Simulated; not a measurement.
# Offsets and T(E) for GaN/AlN, part 4 of 5

Aim: the band alignment of GaN/AlN and what a thin layer of the second crystal passes. The lead is GaN zinc blende(001) and the layer set into it AlN zinc blende(001), on a common net of side 3.111 Å (-3.3 % and +0.0 % against typed lattice constants near PBE's). Layer spacings come from each crystal relaxed along the normal on that net, and the joins take bond lengths estimated from both crystals. The first steps treat the bulk crystals alone. LDA has lattice constants of its own, so the true strain differs. A measured valence offset exists (0.60 eV, GaN higher) and is compared at the end.

LDA DFT, plane waves, PAW files (the session's first sound run).

So far. Step 9 (Transmission through the layer, stack GaN 16 / AlN 10 …): At the listed wavevectors the lead's channels close after +0.04 eV and open again at +2.14 eV (grid energies). At +2.34 eV, 0.2 eV over the upper of these grid energies, the mean transmission is 0.013, and at -0.16 eV it is 0.018. In the worse lead the potential repeats within 1 meV, which the program lets pass. Step 11 (Band offsets): The valence offset is -0.98 eV.

## (13) Relaxation

This step: LDA DFT, plane waves, PAW files.

The stack is relaxed at a fixed cell, since the spacings at the joins were only estimated. The total length stays as laid. The atoms in the middle of the lead are held.

Contents of input.yaml:

```yaml
crystal:
  lattice:
    - [3.111, 0.0, 0.0]
    - [0.0, 3.111, 0.0]
    - [1.5555, 1.5555, 28.7547771646]
  atoms:
    - { symbol: "N", position: [0.5, 0.0, 0.0] }
    - { symbol: Ga, position: [0.4803703626, 0.4803703626, 0.0392592747] }
    - { symbol: "N", position: [-0.0392592747, 0.4607407253, 0.0785185495] }
    - { symbol: Ga, position: [-0.0588889121, -0.0588889121, 0.1177778242] }
    - { symbol: "N", position: [0.4214814505, -0.0785185495, 0.157037099] }
    - { symbol: Ga, position: [0.4018518132, 0.4018518132, 0.1962963737] }
    - { symbol: "N", position: [-0.1177778242, 0.3822221758, 0.2355556484] }
    - { symbol: Ga, position: [-0.1374074616, -0.1374074616, 0.2748149232] }
    - { symbol: "N", position: [0.342962901, -0.157037099, 0.3140741979] }
    - { symbol: Ga, position: [0.3233332637, 0.3233332637, 0.3533334726] }
    - { symbol: "N", position: [-0.1962963737, 0.3037036263, 0.3925927474] }
    - { symbol: Ga, position: [-0.2159260111, -0.2159260111, 0.4318520221] }
    - { symbol: "N", position: [0.2644443516, -0.2355556484, 0.4711112969] }
    - { symbol: Ga, position: [0.2448147142, 0.2448147142, 0.5103705716] }
    - { symbol: "N", position: [-0.2748149232, 0.2251850768, 0.5496298463] }
    - { symbol: Ga, position: [-0.2944445605, -0.2944445605, 0.5888891211] }
    - { symbol: "N", position: [0.1862898123, -0.3137101877, 0.6274203754] }
    - { symbol: Al, position: [0.1676980929, 0.1676980929, 0.6646038143] }
    - { symbol: "N", position: [-0.3508936266, 0.1491063734, 0.7017872532] }
    - { symbol: Al, position: [-0.369485346, -0.369485346, 0.738970692] }
    - { symbol: "N", position: [0.1119229346, -0.3880770654, 0.7761541309] }
    - { symbol: Al, position: [0.0933312151, 0.0933312151, 0.8133375697] }
    - { symbol: "N", position: [-0.4252605043, 0.0747394957, 0.8505210086] }
    - { symbol: Al, position: [-0.4438522237, -0.4438522237, 0.8877044475] }
    - { symbol: "N", position: [0.0375560568, -0.4624439432, 0.9248878863] }
    - { symbol: Al, position: [0.0189643374, 0.0189643374, 0.9620713252] }
kpoints:
  mp_grid: { grid: [8, 8, 1] }
scf:
  occupations: { method: fixed }
  max_iter: 120
hamiltonian:
  xc: lda
relax:
  f_tol: 0.03
  max_steps: 40
  constraints: [{ sites: [2, 3, 4, 5, 6, 7, 8, 9, 10, 11, 12, 13] }]
output:
  forces: true
```

The run is started by

```sh
$ dft run input.yaml --threads 4 --pin off --max-ram 10240MiB --backend cpu --events-out ev --progress --plain --runs-dir out
```

Numbers of over 12 decimals in the logs are rounded to 6 here.

The log of the run:

```text
[...]
Crystal: 26 atoms, lattice volume = 278.298 Å³
Basis set: ecut = 420 eV, 5485 PW (Γ)
Bands: 118, of which v1, the nominal top of the filled ones, is band 92 counted from 1 (91 counted from 0)
Symmetry: 1 space group operations
k-points: 34 of 64 (time reversal used)
[...]
SCF iter   1: F=—  HF=-37105.762010 eV  |F-HF|=—  |Δ(HF+E_count)|=         —  Δρ=1.15e-2  dr2=4.22e-1  ethr=1.77e-3  ⟨swp⟩=4.8  Hψ=13306  notcnv=0  defer=779
[...]
SCF iter   6: F=-37105.637962 eV  HF=-37105.637963 eV  |F-HF|=1.15e-6  |Δ(HF+E_count)|=   1.51e-5  Δρ=3.09e-5  dr2=1.80e-6  ethr=1.22e-8  ⟨swp⟩=4.0  Hψ=13262  notcnv=0
SCF 1 converged in 6 iterations: F = -37105.637962 eV  dr2 = 1.80e-6
[...]
relax step   1: F+E_penalty+E_count = -37105.63796202 eV  Δ(F+E_penalty+E_count) = +0.000e0 eV  max|allowed force component| = 5.638e-1 eV/Å  Δτ_max = 0.0000 Å  (6 SCF iters, dr2 threshold 2.25e-5 eV, accepted)
[...]
SCF iter   4: F=-37105.650597 eV  HF=-37105.650605 eV  |F-HF|=8.28e-6  |Δ(HF+E_count)|=   4.45e-5  Δρ=6.07e-5  dr2=1.29e-5  ethr=1.08e-8  ⟨swp⟩=2.7  Hψ=13866  notcnv=0
SCF 2 converged in 4 iterations: F = -37105.650597 eV  dr2 = 1.29e-5
relax step   2: F+E_penalty+E_count = -37105.65059653 eV  Δ(F+E_penalty+E_count) = -1.263e-2 eV  max|allowed force component| = 2.696e-1 eV/Å  Δτ_max = 0.0187 Å  (4 SCF iters, dr2 threshold 1.99e-5 eV, accepted)
SCF iter   1: F=—  HF=-37105.655063 eV  |F-HF|=—  |Δ(HF+E_count)|=         —  Δρ=9.29e-4  dr2=3.20e-3  ethr=1.48e-5  ⟨swp⟩=3.6  Hψ=7730  notcnv=0  defer=714
[...]
SCF iter   5: F=-37105.654021 eV  HF=-37105.654022 eV  |F-HF|=9.95e-7  |Δ(HF+E_count)|=   1.61e-6  Δρ=1.90e-5  dr2=8.99e-7  ethr=2.47e-9  ⟨swp⟩=4.0  Hψ=12615  notcnv=0
SCF 3 converged in 5 iterations: F = -37105.654021 eV  dr2 = 8.99e-7
relax step   3: F+E_penalty+E_count = -37105.65402127 eV  Δ(F+E_penalty+E_count) = -3.425e-3 eV  max|allowed force component| = 1.157e-2 eV/Å  Δτ_max = 0.0142 Å  (5 SCF iters, dr2 threshold 4.54e-6 eV, accepted)
[...]
SCF iter   3: F=-37105.654022 eV  HF=-37105.654022 eV  |F-HF|=1.43e-8  |Δ(HF+E_count)|=   1.84e-8  Δρ=4.12e-6  dr2=5.13e-8  ethr=5.43e-11  ⟨swp⟩=3.4  Hψ=10641  notcnv=0
SCF 4 converged in 3 iterations: F = -37105.654022 eV  dr2 = 5.13e-8
relax step   4: F+E_penalty+E_count = -37105.65402191 eV  Δ(F+E_penalty+E_count) = -6.438e-7 eV  max|allowed force component| = 1.171e-2 eV/Å  Δτ_max = 0.0000 Å  (3 SCF iters, accepted)
SCF converged after 3 iterations
Free energy (F): -37105.654022 eV
[...]
Internal energy: -37105.654022 eV  (E = F + TS)
E sigma→0 (E₀):  -37105.654022 eV
Fermi energy:    9.058649 eV
[...]
--- Forces (eV/Å), atoms counted from 1 ---
  atom   1  N     -0.00000087    -0.00000123    -0.01117664
  atom   2  Ga    -0.00000426    -0.00000232     0.00259012
  atom   3  N     -0.00000918    -0.00000268    -0.00110726
  atom   4  Ga     0.00000259    -0.00000422    -0.00499256
  atom   5  N     -0.00000455     0.00000166    -0.00128503
  atom   6  Ga     0.00000407    -0.00000488     0.00016266
  atom   7  N     -0.00000472     0.00000287    -0.00012468
  atom   8  Ga     0.00000505    -0.00000338     0.00005911
  atom   9  N     -0.00000422     0.00000423    -0.00000134
  atom  10  Ga     0.00000344    -0.00000501    -0.00011906
  atom  11  N     -0.00000302     0.00000465     0.00012840
  atom  12  Ga     0.00000515    -0.00000410    -0.00022216
  atom  13  N     -0.00000358     0.00000368     0.00128957
  atom  14  Ga    -0.00000196    -0.00000454     0.00488971
  atom  15  N     -0.00000233    -0.00000153    -0.00223829
  atom  16  Ga     0.00000249    -0.00000140    -0.00638431
  atom  17  N     -0.00000616    -0.00000034     0.01170902
  atom  18  Al     0.00000432    -0.00000265    -0.00145692
  atom  19  N     -0.00000318     0.00000713     0.00030149
  atom  20  Al     0.00000501    -0.00000450    -0.00128013
  atom  21  N     -0.00000284     0.00000746     0.00050932
  atom  22  Al     0.00000385    -0.00000403    -0.00031279
  atom  23  N     -0.00000297     0.00000718     0.00099304
  atom  24  Al     0.00000407    -0.00000480     0.00102487
  atom  25  N     -0.00000322     0.00000517     0.00117096
  atom  26  Al     0.00000257    -0.00000582     0.00603699
  max |Σ_I F_I| component: 1.64e-4 eV/Å
--- Relaxed structure (4 steps of the walk, 4 accepted, 0 SCFs on fresh bases) ---
  F+E_penalty+E_count = -37105.65402191 eV   max|allowed force component| = 1.171e-2 eV/Å
  atoms:
    - { symbol: N, position: [0.500218, 0.000218418, -0.000438801] }
    - { symbol: Ga, position: [0.480412, 0.480412, 0.039175] }
    - { symbol: N, position: [-0.039259, 0.460741, 0.078519] }
    - { symbol: Ga, position: [-0.058889, -0.058889, 0.117778] }
    - { symbol: N, position: [0.421481, -0.078519, 0.157037] }
    - { symbol: Ga, position: [0.401852, 0.401852, 0.196296] }
    - { symbol: N, position: [-0.117778, 0.382222, 0.235556] }
    - { symbol: Ga, position: [-0.137407, -0.137407, 0.274815] }
    - { symbol: N, position: [0.342963, -0.157037, 0.314074] }
    - { symbol: Ga, position: [0.3233332637, 0.323333, 0.353333] }
    - { symbol: N, position: [-0.196296, 0.303704, 0.392593] }
    - { symbol: Ga, position: [-0.215926, -0.215926, 0.431852] }
    - { symbol: N, position: [0.264444, -0.235556, 0.471111] }
    - { symbol: Ga, position: [0.244815, 0.244815, 0.510371] }
    - { symbol: N, position: [-0.274816, 0.225185, 0.549631] }
    - { symbol: Ga, position: [-0.294484, -0.294483, 0.588967] }
    - { symbol: N, position: [0.185717, -0.314283, 0.628565] }
    - { symbol: Al, position: [0.167335, 0.167335, 0.665329] }
    - { symbol: N, position: [-0.351227, 0.148773, 0.702451] }
    - { symbol: Al, position: [-0.369828, -0.369829, 0.739653] }
    - { symbol: N, position: [0.111572, -0.388428, 0.776853] }
    - { symbol: Al, position: [0.092973, 0.092972, 0.814052] }
    - { symbol: N, position: [-0.425626, 0.074373, 0.851249] }
    - { symbol: Al, position: [-0.444227, -0.444228, 0.888452] }
    - { symbol: N, position: [0.037171, -0.462829, 0.925656] }
    - { symbol: Al, position: [0.018607, 0.018607, 0.962783] }
```

Wall time 62 s (4 threads of Intel Xeon Platinum 8488C (Sapphire Rapids), shared host); peak memory 1.4 GiB; 4 min of CPU time.

Step by step:

| step | energy less that of the first step (eV) | largest force component (eV/Å) |
| --- | --- | --- |
| 1 | 0.0000 | 0.5638 |
| 2 | -0.0126 | 0.2696 |
| 3 | -0.0161 | 0.0116 |
| 4 | -0.0161 | 0.0117 |

The atoms that moved most (Å):

| atom | dx | dy | dz | length |
| --- | --- | --- | --- | --- |
| N17 | 0.000 | 0.000 | 0.033 | 0.033 |
| N25 | 0.000 | 0.000 | 0.022 | 0.022 |
| Al24 | 0.000 | 0.000 | 0.021 | 0.021 |
| N23 | 0.000 | 0.000 | 0.021 | 0.021 |
| Al18 | 0.000 | 0.000 | 0.021 | 0.021 |
| Al22 | 0.000 | 0.000 | 0.021 | 0.021 |
| Al26 | 0.000 | 0.000 | 0.020 | 0.020 |
| N21 | 0.000 | 0.000 | 0.020 | 0.020 |

The relaxed structure:

```xyz
26
Lattice="3.1110 0.0000 0.0000 0.0000 3.1110 0.0000 1.5555 1.5555 28.7548" Properties=species:S:1:pos:R:3 pbc="T T T"
N     1.5555    0.0000   -0.0126
Ga    1.5555    1.5555    1.1265
N     0.0000    1.5555    2.2578
Ga    0.0000    0.0000    3.3867
N     1.5555    0.0000    4.5156
Ga    1.5555    1.5555    5.6445
N     0.0000    1.5555    6.7734
Ga    0.0000    0.0000    7.9022
N     1.5555    0.0000    9.0311
Ga    1.5555    1.5555   10.1600
N     0.0000    1.5555   11.2889
Ga    0.0000    0.0000   12.4178
N     1.5555    0.0000   13.5467
Ga    1.5555    1.5555   14.6756
N     0.0000    1.5555   15.8045
Ga    0.0000    0.0000   16.9356
N     1.5555    0.0000   18.0742
Al    1.5555    1.5555   19.1314
N     0.0000    1.5555   20.1988
Al    0.0000    0.0000   21.2686
N     1.5555    0.0000   22.3382
Al    1.5555    1.5555   23.4079
N     0.0000    1.5555   24.4775
Al    0.0000    0.0000   25.5472
N     1.5555    0.0000   26.6170
Al    1.5555    1.5555   27.6846
```

This step gave:

* free energy: -37105.6540 eV
* Fermi energy: 9.059 eV

The largest force component on a free atom ends at 0.012 eV/Å.

## (14) T(E) with relaxed joins, stack GaN 16 / AlN 10, barrier thickness 10.71 Å

This step: LDA DFT, plane waves, PAW files; ballistic transmission by layer matching, the first crystal as both leads.

T(E) again on the relaxed positions.

Contents of input.yaml:

```yaml
crystal:
  lattice:
    - [3.111, 0.0, 0.0]
    - [0.0, 3.111, 0.0]
    - [1.5555, 1.5555, 28.7547771646]
  atoms:
    - { symbol: "N", position: [0.5002180784, 0.0002184176, -0.0004388006] }
    - { symbol: Ga, position: [0.4804123649, 0.480411693, 0.0391749224] }
    - { symbol: "N", position: [-0.0392592748, 0.4607407253, 0.0785185495] }
    - { symbol: Ga, position: [-0.0588889121, -0.0588889121, 0.1177778242] }
    - { symbol: "N", position: [0.4214814505, -0.0785185495, 0.157037099] }
    - { symbol: Ga, position: [0.4018518131, 0.4018518132, 0.1962963737] }
    - { symbol: "N", position: [-0.1177778242, 0.3822221758, 0.2355556484] }
    - { symbol: Ga, position: [-0.1374074616, -0.1374074616, 0.2748149232] }
    - { symbol: "N", position: [0.342962901, -0.1570370989, 0.3140741979] }
    - { symbol: Ga, position: [0.3233332637, 0.3233332637, 0.3533334726] }
    - { symbol: "N", position: [-0.1962963737, 0.3037036263, 0.3925927474] }
    - { symbol: Ga, position: [-0.2159260111, -0.2159260111, 0.4318520221] }
    - { symbol: "N", position: [0.2644443515, -0.2355556485, 0.4711112969] }
    - { symbol: Ga, position: [0.2448147142, 0.2448147142, 0.5103705716] }
    - { symbol: "N", position: [-0.2748155567, 0.225184505, 0.5496308183] }
    - { symbol: Ga, position: [-0.2944835477, -0.2944834962, 0.5889668214] }
    - { symbol: "N", position: [0.1857173108, -0.314282824, 0.6285651041] }
    - { symbol: Al, position: [0.1673349263, 0.1673347963, 0.665328776] }
    - { symbol: "N", position: [-0.3512265161, 0.1487730082, 0.7024507801] }
    - { symbol: Al, position: [-0.369827898, -0.3698286727, 0.7396533819] }
    - { symbol: "N", position: [0.1115720934, -0.3884283417, 0.776852793] }
    - { symbol: Al, position: [0.0929728421, 0.0929718822, 0.8140516654] }
    - { symbol: "N", position: [-0.425626256, 0.0743734436, 0.851249401] }
    - { symbol: Al, position: [-0.4442268493, -0.4442278392, 0.8884515167] }
    - { symbol: "N", position: [0.0371710053, -0.4628290643, 0.9256555287] }
    - { symbol: Al, position: [0.0186072872, 0.0186068431, 0.9627833064] }
kpoints:
  mp_grid: { grid: [8, 8, 1] }
scf:
  occupations: { method: fixed }
  max_iter: 120
hamiltonian:
  xc: lda
output:
  eigenvalues: true
  dos: null
  transmission:
    leads: [[7, 9]]
    kpoints: [[0.0, 0.0]]
    e_range: [-1.5, 4.0]
    de: 0.07
  write_potential: true
  write_density: true
  volumetric_format: npy
checkpoint:
  write: relaxed.run
  compress: false
  write_wavefunctions: false
```

The log of the run:

```text
Warning: the atoms were moved onto the symmetric positions of the space group found under crystal.symmetry.tolerance 1.0e-5 (fractional; no operation is sought that the atoms, as they stand in a round, miss by more than twice it, and no atom is moved by as much as it), and the run uses the moved positions. Before a round's move an operation carried an atom to 1.13e-5 Å from where it should land, the largest such dist [...]
[...]
Crystal: 26 atoms, lattice volume = 278.298 Å³
Basis set: ecut = 420 eV, 5485 PW (Γ)
Bands: 118, of which v1, the nominal top of the filled ones, is band 92 counted from 1 (91 counted from 0)
Symmetry: 1 space group operations
k-points: 34 of 64 (time reversal used)
[...]
SCF iter   1: F=—  HF=-37105.774717 eV  |F-HF|=—  |Δ(HF+E_count)|=         —  Δρ=1.15e-2  dr2=4.03e-1  ethr=1.77e-3  ⟨swp⟩=4.8  Hψ=13324  notcnv=0  defer=757
[...]
SCF iter   8: F=-37105.654022 eV  HF=-37105.654022 eV  |F-HF|=8.83e-9  |Δ(HF+E_count)|=   3.07e-8  Δρ=2.30e-6  dr2=1.16e-8  ethr=5.43e-11  ⟨swp⟩=16.1  Hψ=20948  notcnv=0
SCF 1 converged in 8 iterations: F = -37105.654022 eV  dr2 = 1.16e-8
[...]
transmission: 11 of 40 steps passed
transmission: 19 of 40 steps passed
[...]
transmission: 40 of 40 steps passed
SCF converged after 8 iterations
Free energy (F): -37105.654022 eV
[...]
Internal energy: -37105.654022 eV  (E = F + TS)
E sigma→0 (E₀):  -37105.654022 eV
Fermi energy:    9.058657 eV
[...]
--- Band table (eV; the first three rows and the last of 34) ---
  k-point 0: bands = [... 88 lower, 8.8210, 8.8480, 9.0586, 9.0587, 11.3748, 11.7574, 12.0483, 12.3935, ... 22 higher]
  k-point 1: bands = [... 88 lower, 8.7301, 8.7942, 8.8030, 9.0219, 12.1229, 12.3449, 12.5234, 12.9676, ... 22 higher]
  k-point 2: bands = [... 88 lower, 8.3737, 8.4769, 8.7185, 8.8847, 13.2769, 13.3611, 13.4793, 13.6282, ... 22 higher]
  k-point 33: bands = [... 88 lower, 6.3874, 6.4105, 6.4190, 6.4192, 11.8682, 11.8928, 12.3482, 12.5794, ... 22 higher]
--- Transmission ---
  basis      : 89 plane waves across, 40 finite elements along
  points     : 1, as listed
[...]
channels       : 0.000000e0 a spin
[...]
slowest decay  : 0.1595 /Å at (0.0000, 0.0000)
  junction   : crystal 0 to crystal 0, 10.11 to 36.60 Å
    transmission   : 0.000000e0 a spin
[...]
```

The job ended after 37 s (4 threads; peak memory 1.5 GiB).

This step gave:

```yaml
gap_on_the_k_mesh: 2.316 eV
potential_step_in_the_lower_lead: 0.2 meV
```

One spin. Table of transmission, mean over the listed wavevectors by energy, zero at the highest filled level on the SCF mesh:

| energy (eV) | transmission, mean over the listed wavevectors |
| --- | --- |
| -1.50 | 2.90 |
| -1.29 | 2.22 |
| -1.15 | 2.18 |
| -1.08 | 2.44 |
| -0.94 | 1.31 |
| -0.73 | 0.275 |
| -0.59 | 0.165 |
| -0.38 | 0.0864 |
| -0.17 | 0.0335 |
| -0.03 | 1.1e-4 |
| 0.04 | 3.0e-5 |
| 0.18 | 0 |
| 0.39 | 0 |
| 0.60 | 0 |
| 0.74 | 0 |
| 0.95 | 0 |
| 1.16 | 0 |
| 1.30 | 0 |
| 1.51 | 0 |
| 1.72 | 0 |
| 1.86 | 0 |
| 2.07 | 0 |
| 2.28 | 0.00759 |
| 2.42 | 0.0120 |
| 2.63 | 0.00841 |
| 2.70 | 0.287 |
| 2.84 | 0.0706 |
| 3.05 | 0.0865 |
| 3.19 | 0.113 |
| 3.40 | 0.172 |
| 3.61 | 0.885 |
| 3.75 | 1.15 |
| 3.96 | 1.48 |

At the listed wavevectors the lead's channels close after +0.04 eV and open again at +2.14 eV (grid energies). At +2.34 eV, 0.2 eV over the upper of these grid energies, the mean transmission is 0.0096, and at -0.16 eV it is 0.031. In the worse lead the potential repeats within 0.2 meV, which the program lets pass.

## (15) Band offsets on the relaxed joins

This step: Band offsets by the line-up of averaged potentials, LDA DFT, plane waves, PAW files.

The spacings at the joins set the interface dipole, so the alignment is repeated on the relaxed stack.

Contents of align.yaml:

```yaml
offset:
  left: { bulk: { run: GaN.run }, window: [6.198, 10.714], period: 2.2578 }
  right: { bulk: { run: AlN.run }, window: [21.078, 24.649], period: 2.1384 }
  interface: { run: relaxed.run, axis: 3 }
```

The run is started by

```sh
$ dft align-bands align.yaml -- --threads 4 --pin off
```

The log of the run:

```text
valence offset -0.788 eV, conduction offset +0.315 eV (right less left)
[...]
line-up +0.3231 eV
```

The job ended after 0.14 s (4 threads).

This step gave:

* valence-band offset: -0.7881 eV
* conduction-band offset: 0.3148 eV
* line-up of the mean potentials: 0.3231 eV
* climb of the potential across the left window: 8.30e-5 eV
* climb of the potential across the right window: 4.05e-4 eV

The valence offset is -0.79 eV. Inside the windows the averaged potential varies by 0.0016 eV at most, within the program's limit of 0.03 eV. By hand: the valence edge lies +4.681 eV from the mean potential in the first crystal and +3.570 eV in the second, and the means differ by +0.323 eV across the join, so the offset is (+3.570) − (+4.681) + (+0.323) = -0.788 eV.

[end of part 4 of 5]

[Logs are printed without paths, hosts, clocks, repeated set-up lines and the standing remarks that a program may print on its own settings, such as how far it seeks lower states.]

[Hosts, paths, dates, database ids (printed as entryN), source tags and the programs' standing remarks are cut or masked in the printed files.]
